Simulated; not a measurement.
# GeH/GeH (chair multilayer): the gap up the ladder of methods

Aim: the gap of GeH/GeH (chair multilayer) at several levels of theory on one structure, with the time that each takes.

Main program and level: unnamed code; density functionals, hybrids and G0W0, plane waves, PAW.

Most raw output is cut from this account.

## 1. The structure

The cell holds 8 atoms: 4 Ge and 4 H. Its edges and angles: a = 4.047 Å, b = 4.047 Å, c = 40.600 Å, α = 90.0°, β = 90.0°, γ = 120.0°. Regions: layer 1 (GeH), 4 atoms (2 Ge and 2 H); layer 2 (GeH), 4 atoms (2 Ge and 2 H). Vacuum lies along c.

The structure was relaxed with PBE-D3(BJ). At the settings of the band run the largest force is still 0.05 eV/Å. The runs that relaxed it are not among those shown. The Coulomb interaction is cut off across the vacuum.

## 2. PBE on the 6×6×1 mesh

The cheap functional maps the bands first; the places of the edges decide which points the dearer methods must see.

This step: DFT, PBE, plane waves, PAW; PAW set soft_1.

File input.yaml:

```yaml
crystal:
  lattice:
    - [4.0468565265, 0.0, 0.0]
    - [-2.0234282633, 3.5046805574, 0.0]
    - [0.0, 0.0, 40.6]
  atoms:
    - { symbol: Ge, position: [0.3333333333, 0.6666666667, 0.4493656809] }
    - { symbol: Ge, position: [0.6666666667, 0.3333333333, 0.4312639235] }
    - { symbol: H, position: [0.3333333333, 0.6666666667, 0.4874590013] }
    - { symbol: H, position: [0.6666666667, 0.3333333333, 0.3930794254] }
    - { symbol: Ge, position: [0.3333333333, 0.6666666667, 0.5687360765] }
    - { symbol: Ge, position: [0.6666666667, 0.3333333333, 0.5506343191] }
    - { symbol: H, position: [0.3333333333, 0.6666666667, 0.6069205746] }
    - { symbol: H, position: [0.6666666667, 0.3333333333, 0.5125409987] }
  periodic: [true, true, false]
kpoints:
  mp_grid: { grid: [6, 6, 1] }
  band_path:
    path:
      - [0, 0, 0]
      - [0.5, 0, 0]
      - [0.3333333333333, 0.3333333333333, 0]
      - [0, 0, 0]
    npoints: 10
hamiltonian:
  xc: pbe
  pseudopotentials: { kind: paw, paw: { folder: soft_1 } }
scf:
  occupations: { method: fermi_dirac, width: 0.02 }
  n_extra_bands: 6
output:
  eigenvalues: true
  forces: true
  stress: true
  write_density: true
  write_potential: true
  elf: true
  volumetric_format: npy
```

Command:

```console
$ dft run input.yaml --threads 4 --pin off --max-ram 17510MiB --backend cpu --events-out ev --progress --plain --runs-dir out
```

Wall time 2.9 s (4 threads of AMD EPYC 9R45, shared host); peak memory 1 GiB.

This step gave:

```
filled bands                    : 30
gap                             : 0.9682 eV
valence top at                  : Γ
conduction bottom at            : Γ
least direct gap                : 0.9682 eV
cell height                     : 40.6 Å
thickness between outer atoms   : 8.682 Å
ionisation potential (top face) : 4.887 eV
electron affinity (top face)    : 3.918 eV
```

The gap is direct, at Γ.

## 3. PBE+SOC on the 6×6×1 mesh

The many-body steps leave out spin-orbit coupling, so its effect is taken from a two-component run, with twice the bands.

This step: DFT, PBE with spin-orbit coupling, plane waves, PAW; PAW set soft_1.

input.yaml: that of step 2 with these lines changed.

```diff
@@ -18,14 +18,13 @@
   band_path:
-    path:
-      - [0, 0, 0]
-      - [0.5, 0, 0]
-      - [0.3333333333333, 0.3333333333333, 0]
-      - [0, 0, 0]
-    npoints: 10
+    path: [[0.0, 0.0, 0.0], [0.5, 0.0, 0.0], [0.3333333333, 0.3333333333, 0.0]]
+    npoints: 1
 hamiltonian:
   xc: pbe
-  pseudopotentials: { kind: paw, paw: { folder: soft_1 } }
+  pseudopotentials: { kind: paw_fr, paw: { folder: soft_1 } }
 scf:
   occupations: { method: fermi_dirac, width: 0.02 }
-  n_extra_bands: 6
+  n_extra_bands: 12
+magnetization:
+  noncollinear: true
+  spin_orbit: true
 output:
@@ -34,5 +33 @@
   stress: true
-  write_density: true
-  write_potential: true
-  elf: true
-  volumetric_format: npy
```

Run time: 11 s. Hardware: 4 threads; peak memory 2.7 GiB.

This step gave:

| Quantity | Value |
| --- | --- |
| gap | 0.8745 eV |
| valence top at | Γ |
| conduction bottom at | Γ |
| least direct gap | 0.8745 eV |
| cell height | 40.6 Å |
| thickness between outer atoms | 8.682 Å |
| ionisation potential (top face) | 4.791 eV |
| electron affinity (top face) | 3.917 eV |

The gap stands −0.09 eV against PBE.

## 4. HSE06 on the 3×3×1 mesh

The screened hybrid is the usual rung above semilocal functionals: a quarter of exact exchange, cut off beyond a few ångström.

This step: DFT, HSE06, plane waves, PAW; PAW set soft_1.

input.yaml: that of step 3 with these lines changed.

```diff
@@ -16,3 +16,3 @@
 kpoints:
-  mp_grid: { grid: [6, 6, 1] }
+  mp_grid: { grid: [3, 3, 1] }
   band_path:
@@ -21,13 +21,8 @@
 hamiltonian:
-  xc: pbe
-  pseudopotentials: { kind: paw_fr, paw: { folder: soft_1 } }
+  xc: hse06
+  pseudopotentials: { kind: paw, paw: { folder: soft_1 } }
 scf:
-  occupations: { method: fermi_dirac, width: 0.02 }
-  n_extra_bands: 12
-magnetization:
-  noncollinear: true
-  spin_orbit: true
+  occupations: { method: fixed }
+  n_extra_bands: 6
 output:
   eigenvalues: true
-  forces: true
-  stress: true
```

The job ended after 32 s (4 threads; peak memory 4.3 GiB; 2 min of CPU time).

This step gave:

```
gap                             : 1.858 eV
valence top at                  : Γ
conduction bottom at            : Γ
least direct gap                : 1.858 eV
ionisation potential (top face) : 5.276 eV
electron affinity (top face)    : 3.418 eV
```

The gap stands +0.89 eV against PBE.

## 5. G0W0@PBE, 3×3×1 mesh, 462 empty bands, screening to 50 eV, PAW set soft_1 files

G0W0 replaces the xc potential by the self-energy, built once from these orbitals. Only a window of levels is corrected, while the sums run over the empty bands that the input names. This step takes PAW set soft_1 files.

This step: G0W0 on PBE, plane waves, PAW; PAW set soft_1.

input.yaml: that of step 4 with these lines changed.

```diff
@@ -17,7 +17,4 @@
   mp_grid: { grid: [3, 3, 1] }
-  band_path:
-    path: [[0.0, 0.0, 0.0], [0.5, 0.0, 0.0], [0.3333333333, 0.3333333333, 0.0]]
-    npoints: 1
 hamiltonian:
-  xc: hse06
+  xc: pbe
   pseudopotentials: { kind: paw, paw: { folder: soft_1 } }
@@ -25,4 +22,8 @@
   occupations: { method: fixed }
-  n_extra_bands: 6
-output:
-  eigenvalues: true
+  convergence: { dr2_threshold: 1.0e-10 }
+gw:
+  n_empty_bands: 462
+  ecut_chi: 50.0
+  qp_bands: [v2, c2]
+  qp_kpoints: band_edges
+  screening: { model: contour_deformation }
```

Elapsed: 16 s, on 4 threads; peak memory 3 GiB; 59 s of CPU time.

This step gave:

```
bands summed                                 : 492
plane waves in the screening matrix          : 485
G0W0 gap on the mesh                         : 1.601 eV
k of the valence top                         : 0, 0, 0
k of the conduction bottom                   : 0, 0, 0
starting gap on the mesh                     : 0.9456 eV
least direct G0W0 gap on the computed points : 1.601 eV
```

The gap on the mesh goes from 0.95 eV to 1.60 eV, a correction of +0.66 eV. Between the two edge states, bare exchange in place of the xc potential would open the gap by 6.28 eV, and correlation takes back 5.62 eV. The start differs from the 0.97 eV found before because the density comes from another mesh.

## 6. The ladder

Times are wall times on 4 threads of AMD EPYC 9R45, shared host, good to a factor of about two. G0W0 rows are gaps on the mesh, lowered by the amount that the mesh misses the start's edges, a rough step that assumes the same correction there, and left as they are where G0W0 moved an edge. Each GW time includes its own self-consistent start, and the row with a band path holds that path's cost.

| level | mesh | empty bands, cutoff | gap (eV) | least direct gap (eV) | time |
| --- | --- | --- | --- | --- | --- |
| PBE | 6×6×1 | - | 0.97 | 0.97 | 2.9 s |
| PBE+SOC | 6×6×1 | - | 0.87 | 0.87 | 11 s |
| HSE06 | 3×3×1 | - | 1.86 | 1.86 | 32 s |
| G0W0@PBE | 3×3×1 | 462, 50 eV | 1.60 | - | 16 s |

## 7. Summary of results

```
PBE              : 0.97 eV
PBE+SOC          : 0.87 eV
HSE06            : 1.86 eV
G0W0@PBE         : 1.60 eV (492 bands)
how G0W0 is read : gap on the mesh, lowered by the amount that the mesh misses the start's edges, a rough step that assumes the same correction there
known limits     : not at the basis limit; coarse mesh for a sheet; no spin-orbit coupling
```

No functional comes within 0.25 eV of G0W0@PBE. Of the functionals, HSE06 lies nearest G0W0@PBE (+0.26 eV), at 2.0 times its time. Spin-orbit coupling changes the PBE gap by −0.09 eV; only rows marked SOC hold it. Bands and cutoff are finite, so the gap is not at the basis limit. The miss can reach some tenths of an eV and take either sign; the mesh is an error of its own. The mesh in the plane is coarse for a sheet; gap and any exciton binding can still move on denser ones.

[Paths, hosts, dates, memory and timing lines, banners, echoed tables and standing remarks are left out of the program output.]

[Logs are printed without paths, hosts, clocks, repeated set-up lines and the standing remarks that a program may print on its own settings, such as how far it seeks lower states.]

[Runs of the session that timed out or met a known fault of the program may be left out.]

[Cells called generated may have been cut or substituted from an entry of the Crystallography Open Database or the Materials Project.]

[Hosts, paths, dates, database ids (printed as entryN), source tags and the programs' standing remarks are cut or masked in the printed files.]
